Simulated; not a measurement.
# FeCo/CdF2/FeCo: predicting the conductance of a thicker barrier

**Method.** Plane waves with PAW datasets, PBE. Interfaces are relaxed in a short slab (with D3(BJ) where the barrier is layered), set between ideal electrode layers that go on as semi-infinite leads, and the zero-bias conductance G at 300 K comes from T(E) on a typed mesh. The error is the largest of the program's estimates from energy step, mesh, the leads' potential steps and neutrality; its separate bound for narrow resonances between the energies solved isn't counted and can be far larger. The lower electrode is FeCo (B2 001 sqrt2 x sqrt2), the upper FeCo (B2 001 sqrt2 x sqrt2) and the barrier CdF2 (fluorite 001), on a net of side 3.882 Å; d is the distance between the electrodes' last planes. The runs are spin-polarised, with magnetic electrodes parallel.

What is known so far:

```
planes in the barrier  d (Å)  G (S/m²)  error (%)  lead step (meV)
                    5   9.82   6.21e12         20                8
                    7  12.56   2.26e12         26                8
```

**Question.** A further run has 9 planes, d = 15.29 Å. Fit G ∝ exp(−βd) to the rows shown and predict its conductance.

Working: Through two points, β = ln(6.21e12 / 2.26e12) / (12.56 − 9.82) = 1.01 / 2.74 = 0.368 Å⁻¹. From the last point shown, G = 2.26e12 × exp(−0.368 × 2.73) = 8.27e11 S/m².

Check: The run gave 1.37e12 S/m², with an error estimate of 391 % and a lead step of 8 meV. The prediction is 0.603 times that, too low by 40 %. That lies within the runs' own error estimates, carried through the fit.

**Limits.** The interfaces are ideal, one cell wide, strained to a common net and relaxed from one registry with their symmetry kept. PBE's gaps are too small, so true decay constants are likely larger where the Fermi level lies deep in a gap. No spin-orbit coupling, phonons, disorder or image charges enter. The rows shown are chosen by tests on error estimates (under 100 to 120 %), lead steps (under 150 meV, though the program warns over 25), intact interfaces and, for fits, a steady trend in the rows shown; the data set holds 414 series of this kind, and not all pass.

Wall times in the study that this comes from, which may hold more runs than are used here (PBE, spin-polarised, cutoff 420 eV), all on 1 × NVIDIA GB200 with 8 threads of Arm Neoverse V2, shared host:

| run | formula | atoms | k-mesh | wall time |
| --- | --- | --- | --- | --- |
| cell relaxation | FeCo | 4 | 10×10×11 | 12 s |
| relaxation of atoms | Cd2Fe4Co4F3 | 26 | 6×6×1 | 19 s |
| SCF and transmission | Cd3Fe28Co24F4 | 59 | 8×8×1 | 1.9 min |
| SCF and transmission | Cd2Fe14Co12F3 | 62 | 8×8×1 | 1.9 min |
| SCF and transmission | Cd5Fe28Co24F8 | 65 | 8×8×1 | 1.9 min |

[Logs are printed without paths, hosts, clocks, repeated set-up lines and the standing remarks that a program may print on its own settings, such as how far it seeks lower states.]
